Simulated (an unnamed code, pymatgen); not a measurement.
**Powder indexing, worked**

Radiation: neutrons of λ = 1.494 Å. One phase. It contains Pb, Tl and As. Its calculated density is 8.40 g/cm³.

Calculated pattern (pymatgen): kinematic powder neutron diffraction, constant wavelength, bound coherent scattering lengths of natural elements, Lorentz factor 1/(sin² θ cos θ), nuclear scattering alone, no thermal factor. Listed are all lines between 10° and 90°, the first 20.

```
2θ (°)      I
15.259   10.2
21.644    7.0
26.589   82.5
30.797   96.1
34.540    8.5
37.957    4.9
44.113  100.0
46.944    6.1
49.650    3.0
52.251   73.1
54.764   46.4
57.201    3.6
59.573    4.6
64.155   27.3
66.379    5.7
68.566    2.8
70.721   46.6
72.847   92.1
74.950    4.9
77.032    1.6
```

Q: What are the crystal system, the lattice parameters and the possible space groups?

Take 1/d² = (2 sin θ/λ)² for each line. The values are whole multiples N of one number, 0.031589 Å⁻², so the metric is cubic with N = h² + k² + l².

```
2θ (°)  1/d² (Å⁻²)   N       hkl  a = d√N (Å)
15.259     0.03159   1       100       5.6264
21.644     0.06318   2       110       5.6265
26.589     0.09477   3       111       5.6265
30.797     0.12635   4       200       5.6265
34.540     0.15794   5       210       5.6264
37.957     0.18954   6       211       5.6264
44.113     0.25271   8       220       5.6264
46.944     0.28430   9  221, 300       5.6264
49.650     0.31590  10       310       5.6264
52.251     0.34748  11       311       5.6264
54.764     0.37907  12       222       5.6264
57.201     0.41066  13       320       5.6264
59.573     0.44225  14       321       5.6264
64.155     0.50542  16       400       5.6264
66.379     0.53701  17  322, 410       5.6264
68.566     0.56860  18  411, 330       5.6264
70.721     0.60020  19       331       5.6264
72.847     0.63178  20       420       5.6264
74.950     0.66337  21       421       5.6264
77.032     0.69496  22       332       5.6264
```

Cell: a = 5.6264 Å; volume 178.1 Å³.

In the true structure no condition holds for general hkl: the lattice is primitive. The space group sets no further condition on zones or rows. Absences alone leave P23, Pm-3, P432, P-43m and Pm-3m; intensities must choose among them.

The cell's mass is ρV/1.6605 = 901 u, which 1 × TlAsPb3 (900.90 u each) matches.

The pattern was computed from this structure, TlAsPb3, Pm-3m (no. 221):

| site | atom | x | y | z |
| --- | --- | --- | --- | --- |
| 3c | Pb | 0 | 1/2 | 1/2 |
| 1a | Tl | 0 | 0 | 0 |
| 1b | As | 1/2 | 1/2 | 1/2 |

A made-up structure: cell and coordinates come from a r2SCAN relaxation of a made-up starting structure.

Run times and hardware (TlAsPb3), all on 4 threads of Arm Neoverse V2, shared host:

| program | run | level | atoms | k-mesh | cutoff | wall time |
| --- | --- | --- | --- | --- | --- | --- |
| pymatgen | neutron powder pattern | – | – | – | – | 1.2 s |
| unnamed code | cell relaxation | r2SCAN | 5 | 6×6×6 | 500 eV | 27 s |

[Logs are printed without paths, hosts, clocks, repeated set-up lines and the standing remarks that a program may print on its own settings, such as how far it seeks lower states.]

[A formula made up here can match a known compound.]
